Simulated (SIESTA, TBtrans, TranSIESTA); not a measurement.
# Transport through 1 layer of Ir in Al(100), on the host's in-plane sites, first of a series

Aim: the trend of the conductance over a series that starts from 1 layer of Ir in Al(100), on the host's in-plane sites. The current runs along the third cell vector; the first and last atoms are layers of the leads.

Calculated with SIESTA 5.4.2, TranSIESTA 5.4.2 and TBtrans 5.4.2; LDA, numerical atomic orbitals (DZP), PseudoDojo norm-conserving files converted to PSML; Green functions with half-infinite leads, in the first sound run; inputs show where later runs differ.

This is a report of a sequence of runs, with most program output left out.

**1. Set-up**

The cell holds 14 atoms: 13 Al and 1 Ir. Cell: a = 2.857 Å, b = 2.857 Å, c = 28.036 Å, α = 90.0°, β = 90.0°, γ = 90.0°. Regions: left electrode layer, 4 atoms (4 Al); scattering region, 6 atoms (5 Al and 1 Ir); right electrode layer, 4 atoms (4 Al). The structure's axis is c.

Coordinates:

```xyz
14
Lattice="2.8567 0.0000 0.0000 0.0000 2.8567 0.0000 0.0000 0.0000 28.0356" Properties=species:S:1:pos:R:3 pbc="T T T"
Al    0.0000    0.0000    1.0100
Al    1.4284    1.4284    3.0300
Al    0.0000    0.0000    5.0500
Al    1.4284    1.4284    7.0700
Al    0.0000    0.0000    9.0900
Al    1.4284    1.4284   11.1100
Ir    0.0000    0.0000   13.0078
Al    1.4284    1.4284   14.9056
Al    0.0000    0.0000   16.9256
Al    1.4284    1.4284   18.9456
Al    0.0000    0.0000   20.9656
Al    1.4284    1.4284   22.9856
Al    0.0000    0.0000   25.0056
Al    1.4284    1.4284   27.0256
```

**2. The electrode**

First the electrode alone: a periodic run of one principal layer, saved for the self-energies. Its Fermi level is the reference for all that follows.

File ELEC.fdf:

```
SystemLabel ELEC
NumberOfAtoms 4
NumberOfSpecies 2
%block ChemicalSpeciesLabel
  1 13 Al
  2 77 Ir
%endblock ChemicalSpeciesLabel
LatticeConstant 1.0 Ang
%block LatticeVectors
  2.856711 0.000000 0.000000
  0.000000 2.856711 0.000000
  0.000000 0.000000 8.080000
%endblock LatticeVectors
AtomicCoordinatesFormat Ang
%block AtomicCoordinatesAndAtomicSpecies
  0.000000 0.000000 1.010000 1
  1.428356 1.428356 3.030000 1
  0.000000 0.000000 5.050000 1
  1.428356 1.428356 7.070000 1
%endblock AtomicCoordinatesAndAtomicSpecies
XC.Functional LDA
XC.Authors PW92
PAO.BasisSize DZP
PAO.EnergyShift 0.01 Ry
PAO.SplitNorm 0.15
Mesh.Cutoff 300 Ry
ElectronicTemperature 300 K
Spin non-polarized
MaxSCFIterations 200
SCF.MustConverge true
SCF.DM.Tolerance 0.0001
SCF.H.Tolerance 0.001 eV
SCF.Mixer.Method Pulay
SCF.Mixer.Weight 0.05
SCF.Mixer.History 10
WriteMullikenPop 1
%block kgrid.MonkhorstPack
  10 0 0 0.0
  0 10 0 0.0
  0 0 12 0.0
%endblock kgrid.MonkhorstPack
Diag.ParallelOverK true
TS.HS.Save true
TS.DE.Save true
```

On the command line:

```sh
$ OMP_NUM_THREADS=1 mpirun -n 8 siesta ELEC.fdf > s0.lead.out
```

It took 7.8 s on 8 MPI ranks of Arm Neoverse V2, shared host; peak memory 1.4 GiB.

Numbers from this step:

| Item | Value |
| --- | --- |
| free energy | -256.8209 eV |
| Fermi energy | -4.784 eV |
| orbitals | 52 |
| largest coupling past the next principal layer | 0 eV |

SIESTA lists orbital radii in bohr. The longest on the lead's atoms, 7.95 bohr, is 4.21 Å, so two such orbitals overlap up to 8.42 Å; the nearest atoms of layers two apart are 10.30 Å apart. The projectors of the pseudopotentials let the Hamiltonian reach a little farther than the overlap.

A principal layer may touch only the next one. The stored Hamiltonian has no element past the next layer.

**3. Self-consistent junction, 0 V, 14 atoms, case layers 1**

This step: LDA, numerical atomic orbitals (DZP), PseudoDojo norm-conserving files converted to PSML; open system by non-equilibrium Green functions (TranSIESTA 5.4.2).

The scattering region is made self-consistent with the leads attached; the density comes from a contour in the complex plane, and the charge is free to flow in or out.

File DEV.fdf:

```
SystemLabel DEV
NumberOfAtoms 14
NumberOfSpecies 2
%block ChemicalSpeciesLabel
  1 13 Al
  2 77 Ir
%endblock ChemicalSpeciesLabel
LatticeConstant 1.0 Ang
%block LatticeVectors
  2.856711 0.000000 0.000000
  0.000000 2.856711 0.000000
  0.000000 0.000000 28.035580
%endblock LatticeVectors
AtomicCoordinatesFormat Ang
%block AtomicCoordinatesAndAtomicSpecies
  0.000000 0.000000 1.010000 1
  1.428356 1.428356 3.030000 1
  0.000000 0.000000 5.050000 1
  1.428356 1.428356 7.070000 1
  0.000000 0.000000 9.090000 1
  1.428356 1.428356 11.110000 1
  0.000000 0.000000 13.007790 2
  1.428356 1.428356 14.905580 1
  0.000000 0.000000 16.925580 1
  1.428356 1.428356 18.945580 1
  0.000000 0.000000 20.965580 1
  1.428356 1.428356 22.985580 1
  0.000000 0.000000 25.005580 1
  1.428356 1.428356 27.025580 1
%endblock AtomicCoordinatesAndAtomicSpecies
XC.Functional LDA
XC.Authors PW92
PAO.BasisSize DZP
PAO.EnergyShift 0.01 Ry
PAO.SplitNorm 0.15
Mesh.Cutoff 300 Ry
ElectronicTemperature 300 K
Spin non-polarized
MaxSCFIterations 200
SCF.MustConverge true
SCF.DM.Tolerance 0.002
SCF.H.Tolerance 0.03 eV
TS.SCF.DM.Tolerance 0.0001
TS.SCF.H.Tolerance 2.205e-04 Ry
SCF.Mixer.Method Pulay
SCF.Mixer.Weight 0.05
SCF.Mixer.History 10
WriteMullikenPop 1
%block kgrid.MonkhorstPack
  10 0 0 0.0
  0 10 0 0.0
  0 0 2 0.0
%endblock kgrid.MonkhorstPack
%block TS.Elecs
  Left
  Right
%endblock TS.Elecs
%block TS.Elec.Left
  HS ELEC.TSHS
  DM-init bulk
  chemical-potential Left
  semi-inf-direction -A3
  electrode-position 1
  bulk true
  Eta 0.0001 eV
  Out-of-core true
  tbt.Out-of-core false
%endblock TS.Elec.Left
%block TS.Elec.Right
  HS ELEC.TSHS
  DM-init bulk
  chemical-potential Right
  semi-inf-direction +A3
  electrode-position end -1
  bulk true
  Eta 0.0001 eV
  Out-of-core true
  tbt.Out-of-core false
%endblock TS.Elec.Right
%block TS.ChemPots
  Left
  Right
%endblock TS.ChemPots
%block TS.ChemPot.Left
  mu V/2
  contour.eq
    begin
      C-Left
      T-Left
    end
%endblock TS.ChemPot.Left
%block TS.Contour.C-Left
  part circle
  from -120.0 eV + V/2 to -10 kT + V/2
  points 40
  method g-legendre
%endblock TS.Contour.C-Left
%block TS.Contour.T-Left
  part tail
  from prev to inf
  points 10
  method g-fermi
%endblock TS.Contour.T-Left
%block TS.ChemPot.Right
  mu -V/2
  contour.eq
    begin
      C-Right
      T-Right
    end
%endblock TS.ChemPot.Right
%block TS.Contour.C-Right
  part circle
  from -120.0 eV - V/2 to -10 kT - V/2
  points 40
  method g-legendre
%endblock TS.Contour.C-Right
%block TS.Contour.T-Right
  part tail
  from prev to inf
  points 10
  method g-fermi
%endblock TS.Contour.T-Right
TS.Elecs.Neglect.Principal true
TS.Contours.Eq.Pole 2.5 eV
%block TS.Contours.nEq
  neq
%endblock TS.Contours.nEq
%block TS.Contour.nEq.neq
  part line
  from -|V|/2 - 5 kT to |V|/2 + 5 kT
  delta 0.02 eV
  method mid-rule
%endblock TS.Contour.nEq.neq
Diag.ParallelOverK true
SaveElectrostaticPotential true
DM.UseSaveDM true
SolutionMethod transiesta
TS.Voltage 0 eV
TS.SCF.dQ.Converge false
TS.Contours.nEq.Eta 0.005 eV
```

On the command line:

```sh
$ OMP_NUM_THREADS=1 mpirun -n 8 siesta DEV.fdf > s0.scf0.out
```

Wall time 3 min (8 MPI ranks); peak memory 1.9 GiB.

Numbers from this step:

- orbitals: 188
- excess charge of the open region: 4.45e-4 e

The open region is not held to a fixed charge; it ends 4.4e-4 electron over neutrality, which is small. The largest force on an atom between the electrode layers and over 3 Å from them is 2.0 eV/Å, so this geometry lies well off its minimum at this level.

**4. T(E) at 0 V, 14 atoms, case layers 1**

This step: LDA, numerical atomic orbitals (DZP), PseudoDojo norm-conserving files converted to PSML; open system by non-equilibrium Green functions (TBtrans 5.4.2).

With the Hamiltonian fixed, the transmission follows on an energy grid along the real axis; no further self-consistency is needed.

File TBT.fdf:

```
TS.Voltage 0 eV
%block TBT.k
  18 0 0 0.0
  0 18 0 0.0
  0 0 1 0.0
%endblock TBT.k
%block TBT.Contour.line
  from -1.02 eV to 1.02 eV
  delta 0.04 eV
  method mid-rule
%endblock TBT.Contour.line
TBT.T.Bulk true
TBT.DOS.Gf true
TBT.T.Eig 0
TBT.Elecs.Eta 0.0001 eV
%include DEV.fdf
```

On the command line:

```sh
$ OMP_NUM_THREADS=1 mpirun -n 8 tbtrans TBT.fdf > s0.tbt0.out
```

It took 23 s on 8 MPI ranks; peak memory 0.39 GiB.

This step gave:

- transmission at the Fermi level: 0.7993
- open channels of the lead: 1.706
- conductance: 0.7994 G₀
- conductance per area: 7.59e14 S/m²

One spin. Transmission against energy, zero at the Fermi level:

energy (eV), transmission and a bar from the least value:
```
   -1.000      0.867 ###########################
   -0.920      0.849 #######################
   -0.800      0.840 ######################
   -0.720      0.877 #############################
   -0.600      0.884 ##############################
   -0.520      0.872 ############################
   -0.440      0.856 #########################
   -0.320      0.802 ###############
   -0.240      0.793 #############
   -0.160      0.773 #########
   -0.040      0.795 #############
    0.000      0.799 ##############
    0.040      0.807 ###############
    0.080      0.814 #################
    0.160      0.785 ###########
    0.240      0.797 ##############
    0.320      0.790 ############
    0.440      0.726 
    0.520      0.725 
    0.600      0.762 #######
    0.680      0.769 ########
    0.720      0.748 ####
    0.800      0.742 ###
    0.880      0.762 #######
    0.920      0.754 #####
    1.000      0.733 ##
```

At the mean Fermi level; k in fractions of b1, b2. Transmission by k, the first 40 of 164 rows:

| k1 | k2 | weight | t |
| --- | --- | --- | --- |
| -0.4444 | 0 | 0.006173 | 1.069 |
| -0.3889 | 0 | 0.006173 | 0.8082 |
| -0.3333 | 0 | 0.006173 | 0.664 |
| -0.2778 | 0 | 0.006173 | 0.4049 |
| -0.2222 | 0 | 0.006173 | 0.4105 |
| -0.1667 | 0 | 0.006173 | 0.3541 |
| -0.1111 | 0 | 0.006173 | 0.2814 |
| -0.05556 | 0 | 0.006173 | 0.2004 |
| 0 | 0 | 0.003086 | 0.1671 |
| 0.5 | 0 | 0.003086 | 1.198 |
| -0.4444 | 0.05556 | 0.006173 | 1.091 |
| -0.3889 | 0.05556 | 0.006173 | 0.5751 |
| -0.3333 | 0.05556 | 0.006173 | 0.9624 |
| -0.2778 | 0.05556 | 0.006173 | 0.4361 |
| -0.2222 | 0.05556 | 0.006173 | 0.4748 |
| -0.1667 | 0.05556 | 0.006173 | 0.4268 |
| -0.1111 | 0.05556 | 0.006173 | 0.3307 |
| -0.05556 | 0.05556 | 0.006173 | 0.241 |
| 0 | 0.05556 | 0.006173 | 0.2004 |
| 0.05556 | 0.05556 | 0.006173 | 0.241 |
| 0.1111 | 0.05556 | 0.006173 | 0.3307 |
| 0.1667 | 0.05556 | 0.006173 | 0.4268 |
| 0.2222 | 0.05556 | 0.006173 | 0.4748 |
| 0.2778 | 0.05556 | 0.006173 | 0.4361 |
| 0.3333 | 0.05556 | 0.006173 | 0.9624 |
| 0.3889 | 0.05556 | 0.006173 | 0.5751 |
| 0.4444 | 0.05556 | 0.006173 | 1.091 |
| 0.5 | 0.05556 | 0.006173 | 1.269 |
| -0.4444 | 0.1111 | 0.006173 | 1.244 |
| -0.3889 | 0.1111 | 0.006173 | 0.2979 |
| -0.3333 | 0.1111 | 0.006173 | 0.2952 |
| -0.2778 | 0.1111 | 0.006173 | 0.3747 |
| -0.2222 | 0.1111 | 0.006173 | 0.6116 |
| -0.1667 | 0.1111 | 0.006173 | 0.5946 |
| -0.1111 | 0.1111 | 0.006173 | 0.4735 |
| -0.05556 | 0.1111 | 0.006173 | 0.3307 |
| 0 | 0.1111 | 0.006173 | 0.2814 |
| 0.05556 | 0.1111 | 0.006173 | 0.3307 |
| 0.1111 | 0.1111 | 0.006173 | 0.4735 |
| 0.1667 | 0.1111 | 0.006173 | 0.5946 |

Mulliken DOS an atom, one spin over height of the atomic layer and energy from the Fermi level.

Values in states/eV, 22 rows by 6 columns, each cell a mean:
```
0.20 0.17 0.20 0.16 0.22 0.21
0.19 0.16 0.21 0.16 0.21 0.19
0.18 0.16 0.20 0.15 0.20 0.17
0.18 0.15 0.20 0.15 0.20 0.17
0.18 0.15 0.21 0.15 0.20 0.16
0.18 0.15 0.20 0.14 0.20 0.16
0.19 0.15 0.21 0.14 0.21 0.18
0.20 0.16 0.24 0.15 0.22 0.19
0.20 0.15 0.23 0.15 0.22 0.19
0.19 0.14 0.24 0.14 0.21 0.19
0.19 0.14 0.25 0.14 0.21 0.19
0.19 0.14 0.25 0.14 0.21 0.19
0.18 0.13 0.25 0.13 0.20 0.17
0.17 0.13 0.29 0.13 0.20 0.17
0.19 0.14 0.29 0.14 0.22 0.18
0.22 0.20 0.54 0.20 0.26 0.24
0.16 0.13 0.36 0.13 0.18 0.15
0.16 0.13 0.39 0.13 0.19 0.15
0.16 0.13 0.47 0.13 0.19 0.14
0.16 0.13 0.60 0.13 0.19 0.15
0.17 0.16 1.85 0.16 0.19 0.15
0.17 0.15 1.26 0.15 0.20 0.16
```
Columns: height of the atomic layer (Å) from 9.09 to 18.9; rows upwards: energy from the Fermi level (eV) from -1 to 1.

One spin. Table of open channels of the lead by energy, zero at the Fermi level:

| energy (eV) | open channels of the lead |
| --- | --- |
| -1.000 | 1.55 |
| -0.920 | 1.53 |
| -0.800 | 1.56 |
| -0.720 | 1.56 |
| -0.600 | 1.53 |
| -0.520 | 1.56 |
| -0.440 | 1.56 |
| -0.320 | 1.53 |
| -0.240 | 1.55 |
| -0.160 | 1.58 |
| -0.040 | 1.71 |
| 0.000 | 1.71 |
| 0.040 | 1.71 |
| 0.160 | 1.70 |
| 0.240 | 1.80 |
| 0.320 | 1.74 |
| 0.440 | 1.70 |
| 0.520 | 1.68 |
| 0.600 | 1.75 |
| 0.720 | 1.77 |
| 0.800 | 1.80 |
| 0.920 | 1.84 |
| 1.000 | 1.89 |

One spin; device region. Density of states, device against energy, zero at the Fermi level; read off at these points:

| energy (eV) | density of states, device (states/eV) |
| --- | --- |
| -1.000 | 1.58 |
| -0.960 | 1.54 |
| -0.920 | 5.48 |
| -0.880 | 1.56 |
| -0.840 | 1.48 |
| -0.800 | 1.40 |
| -0.720 | 1.26 |
| -0.680 | 1.20 |
| -0.640 | 1.15 |
| -0.560 | 1.11 |
| -0.520 | 1.12 |
| -0.440 | 1.09 |
| -0.400 | 2.44 |
| -0.360 | 1.13 |
| -0.280 | 1.09 |
| -0.240 | 1.10 |
| -0.200 | 1.09 |
| -0.120 | 1.04 |
| -0.080 | 1.09 |
| -0.040 | 1.12 |
| 0.000 | 1.12 |
| 0.040 | 1.13 |
| 0.080 | 1.14 |
| 0.120 | 1.12 |
| 0.200 | 1.12 |
| 0.240 | 1.15 |
| 0.280 | 1.18 |
| 0.360 | 1.08 |
| 0.400 | 1.14 |
| 0.440 | 1.04 |
| 0.520 | 1.02 |
| 0.560 | 1.03 |
| 0.640 | 1.05 |
| 0.680 | 1.07 |
| 0.720 | 1.05 |
| 0.800 | 1.05 |
| 0.840 | 1.08 |
| 0.880 | 1.13 |
| 0.960 | 1.15 |
| 1.000 | 1.16 |

The conductance is 0.799 G0. By hand: With G0 = 2e²/h = 77.48 µS, G = 0.799 × 77.48 µS = 61.9 µS, a resistance of 16.1 kΩ a cell. Per area that is a resistance of 0.00132 Ω µm², or 0.699 fΩ m² once the contact resistance of the lead's 1.702 channels (thermal mean) is taken off.

**5. Self-consistent junction, 0 V, 14 atoms, case layers 2**

This step: LDA, numerical atomic orbitals (DZP), PseudoDojo norm-conserving files converted to PSML; open system by non-equilibrium Green functions (TranSIESTA 5.4.2).

System of this step: 2 layers of Ir in Al(100), on the host's in-plane sites. The cell holds 14 atoms: 12 Al and 2 Ir. Its edges and angles: a = 2.857 Å, b = 2.857 Å, c = 27.791 Å, α = 90.0°, β = 90.0°, γ = 90.0°. Regions: left electrode layer, 4 atoms (4 Al); scattering region, 6 atoms (4 Al and 2 Ir); right electrode layer, 4 atoms (4 Al). The structure's axis is c.

Changed here: layers 2.

Changes to DEV.fdf since step 3:

```diff
@@ -11,3 +11,3 @@
   0.000000 2.856711 0.000000
-  0.000000 0.000000 28.035580
+  0.000000 0.000000 27.791159
 %endblock LatticeVectors
@@ -22,9 +22,9 @@
   0.000000 0.000000 13.007790 2
-  1.428356 1.428356 14.905580 1
-  0.000000 0.000000 16.925580 1
-  1.428356 1.428356 18.945580 1
-  0.000000 0.000000 20.965580 1
-  1.428356 1.428356 22.985580 1
-  0.000000 0.000000 25.005580 1
-  1.428356 1.428356 27.025580 1
+  1.428356 1.428356 14.783370 2
+  0.000000 0.000000 16.681159 1
+  1.428356 1.428356 18.701159 1
+  0.000000 0.000000 20.721159 1
+  1.428356 1.428356 22.741159 1
+  0.000000 0.000000 24.761159 1
+  1.428356 1.428356 26.781159 1
 %endblock AtomicCoordinatesAndAtomicSpecies
```

On the command line:

```sh
$ OMP_NUM_THREADS=1 mpirun -n 8 siesta DEV.fdf > s1.scf0.out
```

It took 83 s on 8 MPI ranks; peak memory 1.9 GiB.

The open region is not held to a fixed charge; it ends 0.0013 electron under neutrality, which is small. The largest force on an atom between the electrode layers and over 3 Å from them is 1.9 eV/Å, so this geometry lies well off its minimum at this level.

**6. T(E) at 0 V, 14 atoms, case layers 2**

This step: LDA, numerical atomic orbitals (DZP), PseudoDojo norm-conserving files converted to PSML; open system by non-equilibrium Green functions (TBtrans 5.4.2).

TBT.fdf is that of step 4.

On the command line:

```sh
$ OMP_NUM_THREADS=1 mpirun -n 8 tbtrans TBT.fdf > s1.tbt0.out
```

It took 24 s on 8 MPI ranks; peak memory 0.38 GiB.

One spin. Table of transmission by energy, zero at the Fermi level:

| energy (eV) | transmission |
| --- | --- |
| -1.000 | 0.307 |
| -0.920 | 0.323 |
| -0.800 | 0.273 |
| -0.720 | 0.265 |
| -0.600 | 0.254 |
| -0.520 | 0.272 |
| -0.440 | 0.300 |
| -0.320 | 0.360 |
| -0.240 | 0.310 |
| -0.160 | 0.288 |
| -0.040 | 0.332 |
| 0.000 | 0.336 |
| 0.040 | 0.336 |
| 0.120 | 0.358 |
| 0.160 | 0.308 |
| 0.240 | 0.324 |
| 0.320 | 0.331 |
| 0.440 | 0.350 |
| 0.520 | 0.364 |
| 0.600 | 0.388 |
| 0.720 | 0.404 |
| 0.800 | 0.440 |
| 0.920 | 0.496 |
| 1.000 | 0.515 |

The conductance is 0.336 G0, 0.42 times that of the case layers 1. Per area that is a resistance of 0.00313 Ω µm², or 2.51 fΩ m² once the contact resistance of the lead's 1.702 channels (thermal mean) is taken off.

**7. Self-consistent junction, 0 V, 16 atoms, case layers 3**

This step: LDA, numerical atomic orbitals (DZP), PseudoDojo norm-conserving files converted to PSML; open system by non-equilibrium Green functions (TranSIESTA 5.4.2).

System of this step: 3 layers of Ir in Al(100), on the host's in-plane sites. The cell holds 16 atoms: 13 Al and 3 Ir. Cell: a = 2.857 Å, b = 2.857 Å, c = 31.587 Å, α = 90.0°, β = 90.0°, γ = 90.0°. Regions: left electrode layer, 4 atoms (4 Al); scattering region, 8 atoms (5 Al and 3 Ir); right electrode layer, 4 atoms (4 Al). The structure's axis is c.

Changed here: layers 3.

Changes to DEV.fdf since step 5:

```diff
@@ -1,3 +1,3 @@
 SystemLabel DEV
-NumberOfAtoms 14
+NumberOfAtoms 16
 NumberOfSpecies 2
@@ -11,3 +11,3 @@
   0.000000 2.856711 0.000000
-  0.000000 0.000000 27.791159
+  0.000000 0.000000 31.586739
 %endblock LatticeVectors
@@ -23,8 +23,10 @@
   1.428356 1.428356 14.783370 2
-  0.000000 0.000000 16.681159 1
-  1.428356 1.428356 18.701159 1
-  0.000000 0.000000 20.721159 1
-  1.428356 1.428356 22.741159 1
-  0.000000 0.000000 24.761159 1
-  1.428356 1.428356 26.781159 1
+  0.000000 0.000000 16.558949 2
+  1.428356 1.428356 18.456739 1
+  0.000000 0.000000 20.476739 1
+  1.428356 1.428356 22.496739 1
+  0.000000 0.000000 24.516739 1
+  1.428356 1.428356 26.536739 1
+  0.000000 0.000000 28.556739 1
+  1.428356 1.428356 30.576739 1
 %endblock AtomicCoordinatesAndAtomicSpecies
```

On the command line:

```sh
$ OMP_NUM_THREADS=1 mpirun -n 8 siesta DEV.fdf > s2.scf0.out
```

The job ended after 2.3 min (8 MPI ranks; peak memory 2 GiB).

The open region is not held to a fixed charge; it ends 5.7e-4 electron under neutrality, which is small. The largest force on an atom between the electrode layers and over 3 Å from them is 1.7 eV/Å, so this geometry lies well off its minimum at this level.

**8. T(E) at 0 V, 16 atoms, case layers 3**

This step: LDA, numerical atomic orbitals (DZP), PseudoDojo norm-conserving files converted to PSML; open system by non-equilibrium Green functions (TBtrans 5.4.2).

TBT.fdf is that of step 6.

On the command line:

```sh
$ OMP_NUM_THREADS=1 mpirun -n 8 tbtrans TBT.fdf > s2.tbt0.out
```

Elapsed: 24 s, on 8 MPI ranks; peak memory 0.44 GiB.

One spin. The transmission by energy, zero at the Fermi level:

energy (eV), transmission and a bar from the least value:
```
   -1.000      0.575 #########################
   -0.920      0.581 ##########################
   -0.880      0.551 ######################
   -0.800      0.570 ########################
   -0.720      0.554 ######################
   -0.640      0.494 ##############
   -0.600      0.506 ################
   -0.520      0.490 ##############
   -0.440      0.447 ########
   -0.360      0.457 ##########
   -0.320      0.441 ########
   -0.240      0.402 ###
   -0.160      0.381 
   -0.120      0.388 #
   -0.040      0.456 ##########
    0.000      0.441 ########
    0.040      0.443 ########
    0.120      0.483 #############
    0.160      0.525 ##################
    0.240      0.574 #########################
    0.320      0.500 ###############
    0.360      0.509 #################
    0.400      0.521 ##################
    0.440      0.508 ################
    0.520      0.507 ################
    0.600      0.511 #################
    0.640      0.525 ###################
    0.720      0.552 ######################
    0.800      0.589 ###########################
    0.880      0.615 ##############################
    0.920      0.585 ##########################
    1.000      0.532 ###################
```

The conductance is 0.445 G0, 0.56 times that of the case layers 1. Per area that is a resistance of 0.00237 Ω µm², or 1.75 fΩ m² once the contact resistance of the lead's 1.702 channels (thermal mean) is taken off.

(Part 1 of 2 ends here.)

[Logs are printed without paths, hosts, clocks, repeated set-up lines and the standing remarks that a program may print on its own settings, such as how far it seeks lower states.]

[Hosts, paths, dates, database ids (printed as entryN), source tags and the programs' standing remarks are cut or masked in the printed files.]
